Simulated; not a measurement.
**From PBE to G0W0: TeAs2S2 (tetradymite) (R-3m)**

Wanted: the gap of TeAs2S2 (tetradymite) (R-3m) with a many-body correction, and the time that it takes.

Method: PBE, then G0W0 on it, plane waves, PAW.

The structure was built from a prototype and need not be the compound's stable phase.

### 1. The structure

The structure is trigonal, space group R-3m (No. 166). The conventional cell has a = 3.302 Å, b = 3.302 Å, c = 24.429 Å, α = 90.00°, β = 90.00°, γ = 120.00°. As has 3 S at 2.36 Å and 3 Te at 2.51 Å nearest. Nearest to S lie 3 As at 2.36 Å. Te has 6 As at 2.51 Å nearest. Farther neighbours and most contacts between anions are not listed.

The start is a generated structure, not a measured one. The structure type comes from a generator and need not be one that this composition takes. Spin-orbit coupling is left out unless a step names it. The default PAW set here is soft_2. Its files were made with PBE.

### 2. Relaxation

The structure is relaxed first.

This step: DFT, PBE-D3(BJ), plane waves, PAW.

File input.yaml:

```yaml
crystal:
  lattice:
    - [1.650796, 0.953087515, 8.14291024]
    - [-1.650796, 0.953087515, 8.14291024]
    - [0.0, -1.90617503, 8.14291024]
  atoms:
    - { symbol: As, position: [0.4, 0.4, 0.4] }
    - { symbol: As, position: [0.6, 0.6, 0.6] }
    - { symbol: S, position: [0.21, 0.21, 0.21] }
    - { symbol: S, position: [0.79, 0.79, 0.79] }
    - { symbol: Te, position: [0.0, 0.0, 0.0] }
kpoints:
  mp_grid: { grid: [8, 8, 8] }
hamiltonian:
  xc: pbe
  dispersion: d3bj
scf:
  occupations: { method: fermi_dirac, width: 0.02 }
relax:
  f_tol: 0.01
  max_steps: 100
  cell: {}
output:
  write_density: true
  write_potential: true
  elf: true
  volumetric_format: npy
```

Launch:

```console
> dft run input.yaml --threads 3 --pin off --max-ram 64512MiB --backend cuda --events-out ev --progress --plain --runs-dir out --devices 1 --max-vram 24GiB  # rebuilt from the run's record
```

Numbers of over 12 decimals in the logs are rounded to 6 here.

The log of the run:

```text
basis.fft_grid_basis auto: the FFT boxes are laid along the combinations [[1, -1, 0], [0, 1, 0], [0, -1, 1]] of the cell's own vectors, 3.302, 8.363 and 3.302 Å long. The dense box has 24×60×24 points. Along the cell's own vectors, as sized, it would have 60×60×60, 6.25 times as many. Of the 12 symmetry operations that the crystal satisfies within crystal.symmetry.tolerance (time reversal apart; of a slab, those that [...]
GPUs: using 1 of 1 available (devices: 1).
Engine: dft, x86_64-unknown-linux-gnu
Pseudopotentials: kind: paw
Pseudopotential: As, paw, valence charge 15, recommended cutoff 420 eV (normal), As.paw
Pseudopotential: S, paw, valence charge 6, recommended cutoff 420 eV (normal), S.paw
Pseudopotential: Te, paw, valence charge 16, recommended cutoff 420 eV (normal), Te.paw
Functional definition: PBE
  parameter kappa = 0.804
  parameter beta = 0.066725
  exchange = pbe_x(kappa = kappa, mu = beta*pi^2/3)
  correlation = pbe_c(beta = beta)
device memory: the entry about to start is reckoned to put 2.9 GiB on a device that reports 65.9 GiB free (of which the cap on the GPU budget leaves the run 24.0 GiB)
GPU FFT provider: cuFFT
GPU libraries: cuBLAS 13.8.2, cuFFT 12.4.0, cuSOLVER 12.3.4
Crystal: 5 atoms, lattice volume = 76.870 Å³
Basis set: ecut = 420 eV, 1509 PW (Γ), FFT grids on a1−a2, a2, −a2+a3, exchange–correlation on 48×120×48 points (8 copies of the dense FFT grid, shifted against one another)
Bands: 35, of which v1, the nominal top of the filled ones, is band 29 counted from 1 (28 counted from 0)
Symmetry: 12 space group operations
Space group: R-3m (ITA 166), of the structure as read, at distance tolerance 4.3e-5 Å
k-points: 65 of 512
Non-local potential: As, projectors of the file, l = 0: 2, l = 1: 2, l = 2: 3, l = 3: 1
Non-local potential: S, projectors of the file, l = 0: 2, l = 1: 2, l = 2: 2
Non-local potential: Te, projectors of the file, l = 0: 2, l = 1: 2, l = 2: 2, l = 3: 2
PAW form: soft (Blöchl's): semilocal exchange-correlation on the pseudo side does not see the compensation charge
PAW one-centre angular grid: As, 590 points (default); XC on 64 Gauss nodes
PAW one-centre angular grid: S, 110 points (default); XC on 64 Gauss nodes
PAW one-centre angular grid: Te, 590 points (default); XC on 64 Gauss nodes
Initial density: superposition of atomic densities (neutral atoms: chi_scale 0, normalization atom), corrected by the library's trained network
Initial wavefunctions: pseudopotential atomic-orbital guess
GPU buffer pool allocated for 34560 grid points (all kernels)
GPU transforms: local potential and band sums: pruned to the plane-wave sphere, on 24×60×24
Functional: x = pbe(κ = 0.804, μ = 0.219515), c = pbe(β = 0.066725)
SCF iter   1: F=—  HF=-18493.697540 eV  |F-HF|=—  |Δ(HF+E_count)|=         —  Δρ=5.12e-3  dr2=1.13e-1  ethr=1.77e-3  ⟨swp⟩=7.6  Hψ=10527  notcnv=0
preconditioner: auto → Resta (q_TF=auto, 2.603 Å⁻¹)  ε∞=5.2  [insulator: Δε(μ)=0.067 eV  Ē_g=10.914 eV  σ=0.020 eV  W_gap=0.65  n_scr=30 (ndim 8)  ℏωp=22.4 eV  f_vac=0.001  D(μ)=0.37/eV (n_scr^D=2)  ε∞_Penn≈5.2]
SCF iter   2: F=—  HF=-18493.684341 eV  |F-HF|=—  |Δ(HF+E_count)|=   1.32e-2  Δρ=2.41e-3  dr2=1.54e-2  ethr=1.94e-4  ⟨swp⟩=2.1  Hψ=3174  notcnv=0
SCF iter   3: F=—  HF=-18493.682719 eV  |F-HF|=—  |Δ(HF+E_count)|=   1.62e-3  Δρ=7.05e-4  dr2=4.33e-4  ethr=2.66e-5  ⟨swp⟩=2.8  Hψ=3038  notcnv=0
SCF iter   4: F=—  HF=-18493.682634 eV  |F-HF|=—  |Δ(HF+E_count)|=   8.46e-5  Δρ=1.37e-4  dr2=1.31e-5  ethr=7.46e-7  ⟨swp⟩=2.0  Hψ=3834  notcnv=0
SCF iter   5: F=—  HF=-18493.682719 eV  |F-HF|=—  |Δ(HF+E_count)|=   8.54e-5  Δρ=6.01e-5  dr2=2.12e-6  ethr=2.26e-8  ⟨swp⟩=2.0  Hψ=4159  notcnv=0
SCF iter   6: F=—  HF=-18493.682721 eV  |F-HF|=—  |Δ(HF+E_count)|=   1.31e-6  Δρ=1.77e-5  dr2=2.30e-7  ethr=3.66e-9  ⟨swp⟩=2.0  Hψ=4159  notcnv=0
SCF iter   7: F=-18493.682721 eV  HF=-18493.682721 eV  |F-HF|=5.80e-9  |Δ(HF+E_count)|=   4.01e-8  Δρ=5.80e-6  dr2=3.22e-8  ethr=1.72e-10  ⟨swp⟩=8.0  Hψ=14670  notcnv=0
SCF 1 converged in 7 iterations: F = -18493.682721 eV  dr2 = 3.22e-8
  Residual-converged pass: ⟨swp⟩=1.0  Hψ=2535  notcnv=0  max |occ|·‖R‖ = 7.0e-9 eV (tolerance 1.0e-8 eV)  dr2=3.22e-8  dr2_onsite=4.82e-9  max |Δocc| = 6.0e-12
  greatest PAW one-centre occupation: 1.000 electrons in one spin orbital (limit 2), on the As atom at site 1 (counted from 0), in its partial waves of l = 2
relax step   1: F+E_penalty+E_count = -18493.68272064 eV  Δ(F+E_penalty+E_count) = +0.000e0 eV  max|allowed force component| = 3.757e0 eV/Å  Δτ_max = 0.0000 Å  P = +52.796 GPa  Ω = 76.870 Å³  (7 SCF iters, dr2 threshold 1.00e-7 eV, accepted)
[... from here on, the SCF cycles and remarks between the steps are left out ...]
relax step   2: F+E_penalty+E_count = -18496.80991613 eV  Δ(F+E_penalty+E_count) = -3.127e0 eV  max|allowed force component| = 8.656e-1 eV/Å  Δτ_max = 0.1232 Å  P = +22.172 GPa  Ω = 88.317 Å³  energy of the carried Pulay correction = -2.355e-3 eV  (7 SCF iters, dr2 threshold 5.00e-7 eV, accepted)
relax step   3: F+E_penalty+E_count = -18497.77810150 eV  Δ(F+E_penalty+E_count) = -9.682e-1 eV  max|allowed force component| = 3.035e-1 eV/Å  Δτ_max = 0.0530 Å  P = +8.487 GPa  Ω = 98.964 Å³  energy of the carried Pulay correction = -4.273e-3 eV  (7 SCF iters, dr2 threshold 5.00e-7 eV, accepted)
relax step   4: F+E_penalty+E_count = -18498.00576339 eV  Δ(F+E_penalty+E_count) = -2.277e-1 eV  max|allowed force component| = 7.460e-2 eV/Å  Δτ_max = 0.0193 Å  P = +1.784 GPa  Ω = 106.278 Å³  energy of the carried Pulay correction = -5.464e-3 eV  (7 SCF iters, dr2 threshold 5.00e-7 eV, accepted)
relax step   5: F+E_penalty+E_count = -18498.01839544 eV  Δ(F+E_penalty+E_count) = -1.263e-2 eV  max|allowed force component| = 6.662e-3 eV/Å  Δτ_max = 0.0091 Å  P = +0.199 GPa  Ω = 108.510 Å³  energy of the carried Pulay correction = -5.809e-3 eV  (6 SCF iters, dr2 threshold 5.00e-7 eV, accepted)
relax step   6: F+E_penalty+E_count = -18498.01861137 eV  Δ(F+E_penalty+E_count) = -2.159e-4 eV  max|allowed force component| = 1.046e-2 eV/Å  Δτ_max = 0.0052 Å  P = +0.009 GPa  Ω = 108.902 Å³  energy of the carried Pulay correction = -5.869e-3 eV  (6 SCF iters, dr2 threshold 1.96e-7 eV, accepted)
relax step   7: F+E_penalty+E_count = -18498.01860454 eV  Δ(F+E_penalty+E_count) = +6.825e-6 eV  max|allowed force component| = 1.379e-2 eV/Å  Δτ_max = 0.0027 Å  P = -0.017 GPa  Ω = 108.949 Å³  energy of the carried Pulay correction = -5.876e-3 eV  (6 SCF iters, dr2 threshold 6.84e-9 eV, accepted)
relax step   8: F+E_penalty+E_count = -18498.01862518 eV  Δ(F+E_penalty+E_count) = -2.063e-5 eV  max|allowed force component| = 3.386e-4 eV/Å  Δτ_max = 0.0012 Å  P = -0.001 GPa  Ω = 108.934 Å³  energy of the carried Pulay correction = -5.874e-3 eV  (6 SCF iters, dr2 threshold 1.19e-8 eV, accepted)
relax step   9: F+E_penalty+E_count = -18498.05220795 eV  Δ(F+E_penalty+E_count) = -3.358e-2 eV  max|allowed force component| = 2.467e-3 eV/Å  Δτ_max = 0.0000 Å  P = +0.592 GPa  Ω = 108.934 Å³  stress off target by 6.73e-1 GPa  SCF on the basis re-selected at this cell (its energy is not comparable with the rows above)  (7 SCF iters)
relax step  10: F+E_penalty+E_count = -18498.05446517 eV  Δ(F+E_penalty+E_count) = -2.257e-3 eV  max|allowed force component| = 1.953e-3 eV/Å  Δτ_max = 0.0148 Å  P = +0.109 GPa  Ω = 110.068 Å³  energy of the carried Pulay correction = -1.369e-4 eV  (5 SCF iters, dr2 threshold 5.00e-7 eV, accepted)
relax step  11: F+E_penalty+E_count = -18498.05448352 eV  Δ(F+E_penalty+E_count) = -1.835e-5 eV  max|allowed force component| = 4.629e-3 eV/Å  Δτ_max = 0.0070 Å  P = -0.019 GPa  Ω = 110.466 Å³  energy of the carried Pulay correction = -1.874e-4 eV  (6 SCF iters, dr2 threshold 3.13e-8 eV, accepted)
relax step  12: F+E_penalty+E_count = -18498.05465889 eV  Δ(F+E_penalty+E_count) = -1.754e-4 eV  max|allowed force component| = 4.598e-3 eV/Å  Δτ_max = 0.0000 Å  P = -0.021 GPa  Ω = 110.466 Å³  stress off target by 3.25e-2 GPa  SCF on the basis re-selected at this cell (its energy is not comparable with the rows above)  (7 SCF iters)
basis re-selected at this cell: Δ(F+E_penalty+E_count) = -1.754e-4 eV, ΔP = -0.002 GPa vs the last step (what re-selecting the basis moved, of the pressure what is left beyond the Pulay correction that the steps carried, after the strain that the cell walked since its last selection, with what the two solves' SCF thresholds leave and, on support functions, any second-order correction that the steps lacked; it is no m [...]
SCF converged after 7 iterations
Free energy (F): -18498.054659 eV
Harris-Foulkes:  -18498.054659 eV  (|F-HF|=2.55e-11)
Internal energy: -18498.054659 eV  (E = F + TS)
E sigma→0 (E₀):  -18498.054659 eV
Fermi energy:    9.315997 eV
--- Per-component energies (eV) ---
  E_band       = -738.658555
  E_kinetic    = 595.534522
  E_local      = -5947.228767  (includes V_loc(G=0)·N_el)
  E_nonlocal   = -1593.774154
  E_hartree    = 3282.588254
  E_xc         = -476.388342
  E_vxc        = -436.553137  (∫ρ·V_xc dr)
  E_paw        = -9530.660204  (= ΣΔE_a)
  E_vpaw       = 78.186544  (= ΣTr[D̂ρ^β])
  E_aug_tail   = -0.000163  (compensation charges beyond the density's cutoff)
  E_ewald      = -4826.150586
  E_disp       = -1.975218  (pairwise vdW)
  E_smearing   = -0.000000  (= −TS)
  E_closure    = -0.000000  (closes the sum)
  Σ components = -18498.054659   (vs F -18498.054659, Δ=0.00e0)
--- Forces (eV/Å), atoms counted from 1 ---
  atom   1  As     0.00000000    -0.00000000     0.00079235
  atom   2  As    -0.00000000     0.00000000    -0.00079235
  atom   3  S      0.00000000    -0.00000000    -0.00459758
  atom   4  S     -0.00000000     0.00000000     0.00459758
  atom   5  Te     0.00000000    -0.00000000     0.00000000
  max |Σ_I F_I| component: 1.73e-18 eV/Å
--- Stress (GPa, compression-positive) ---
       -0.032492       0.000000       0.000000
        0.000000      -0.032492      -0.000000
        0.000000      -0.000000       0.002731
  P = ⅓ Tr σ = -0.0208 GPa (-0.208 kbar)
--- Band table (eV; the first three rows and the last of 65) ---
  k-point 0: bands = [... 25 lower, 6.9158, 8.7847, 8.7847, 8.9329, 9.8975, 9.8975, 9.9603, 11.7106, ... 2 higher]
  k-point 1: bands = [... 25 lower, 7.7154, 8.2285, 8.5697, 8.6310, 10.0784, 10.4476, 10.7830, 11.5328, ... 2 higher]
  k-point 2: bands = [... 25 lower, 7.1702, 7.9697, 8.4590, 8.6915, 10.2047, 10.7791, 10.8183, 12.2387, ... 2 higher]
  k-point 64: bands = [... 25 lower, 7.5226, 8.6742, 8.6742, 8.9124, 9.9336, 10.2174, 10.2174, 11.4011, ... 2 higher]
--- Relaxed structure (10 steps of the walk, 10 accepted, 2 SCFs on fresh bases) ---
  F+E_penalty+E_count = -18498.05465889 eV   max|allowed force component| = 4.598e-3 eV/Å   (the final SCF, on the basis selected at the relaxed cell)
  cell:  # Å, volume = 110.4661 Å³
    - [1.879711, 1.085252, 9.025190]
    - [-1.879711, 1.085252, 9.025190]
    - [0, -2.170503, 9.025190]
  atoms:
    - { symbol: As, position: [0.405837, 0.405837, 0.405837] }
    - { symbol: As, position: [0.594163, 0.594163, 0.594163] }
    - { symbol: S, position: [0.213193, 0.213193, 0.213193] }
    - { symbol: S, position: [0.786807, 0.786807, 0.786807] }
    - { symbol: Te, position: [-2.982487580960399e-19, -2.9824875809603976e-19, -2.9824875809604015e-19] }
```

Wall time 14 s (1 × NVIDIA H100 80GB HBM3 (shared by 3 runs) with 3 threads of AMD EPYC 7R13 (Zen 3), shared host); peak memory 1.1 GiB.

Step by step:

```tsv
step	energy less that of the first step (eV)	largest force component (eV/Å)	pressure (GPa)	volume (Å³)
1	0.0000	3.7568	52.80	76.87
2	-3.1272	0.8656	22.17	88.32
3	-4.0954	0.3035	8.49	98.96
4	-4.3230	0.0746	1.78	106.28
5	-4.3357	0.0067	0.20	108.51
6	-4.3359	0.0105	0.01	108.90
7	-4.3359	0.0138	-0.02	108.95
8	-4.3359	0.0003	0.00	108.93
9*	-4.3695	0.0025	0.59	108.93
10	-4.3717	0.0020	0.11	110.07
11	-4.3718	0.0046	-0.02	110.47
12*	-4.3719	0.0046	-0.02	110.47
```

Relaxation steps marked * repeat the geometry before them on a plane-wave basis chosen anew for their cell, so energy and pressure can jump there.

The run keeps the 12 symmetry operations that it works with, so distortions that break them were not tested.

```tsv
cell as run	before	after	change
a (Å)	8.363	9.283	+11.0 %
b (Å)	8.363	9.283	+11.0 %
c (Å)	8.363	9.283	+11.0 %
α (°)	22.77	23.37	+2.6 %
β (°)	22.77	23.37	+2.6 %
γ (°)	22.77	23.37	+2.6 %
volume (Å³/atom)	15.37	22.09	+43.7 %
```

The atoms that moved most (Å, as changes of fractional coordinates times the final cell):

```tsv
atom	dx	dy	dz	length
As2	0.000	0.000	-0.158	0.158
As1	0.000	0.000	0.158	0.158
S3	0.000	0.000	0.086	0.086
S4	0.000	0.000	-0.086	0.086
```

The relaxed structure:

```xyz
5
Lattice="1.8797 1.0853 9.0252 -1.8797 1.0853 9.0252 0.0000 -2.1705 9.0252" Properties=species:S:1:pos:R:3 pbc="T T T"
As    0.0000    0.0000   10.9883
As    0.0000    0.0000   16.0873
S     0.0000    0.0000    5.7723
S     0.0000    0.0000   21.3032
Te    0.0000    0.0000    0.0000
```

The program's warnings for this run: band table not solved further.

(Part 1 of 3 ends here.)

[Paths, hosts, dates, memory and timing lines, banners, echoed tables and standing remarks are left out of the program output.]

[Logs are printed without paths, hosts, clocks, repeated set-up lines and the standing remarks that a program may print on its own settings, such as how far it seeks lower states.]

[Runs of the session that timed out or met a known fault of the program may be left out.]

[Cells called generated may have been cut or substituted from an entry of the Crystallography Open Database or the Materials Project.]

[Hosts, paths, dates, database ids (printed as entryN), source tags and the programs' standing remarks are cut or masked in the printed files.]

[Where an RPA ε∞ is given, it is that of the G0W0 mesh and is not shown converged in it. Names of k-points follow the symmetry that the program found, which can be lower than the space group named. Band edges on a path are those of the sampled points; other points can move an edge, and change direct to indirect where valleys lie close.]

[Hybrid gaps are those of their k-mesh and are not shown converged in it.]
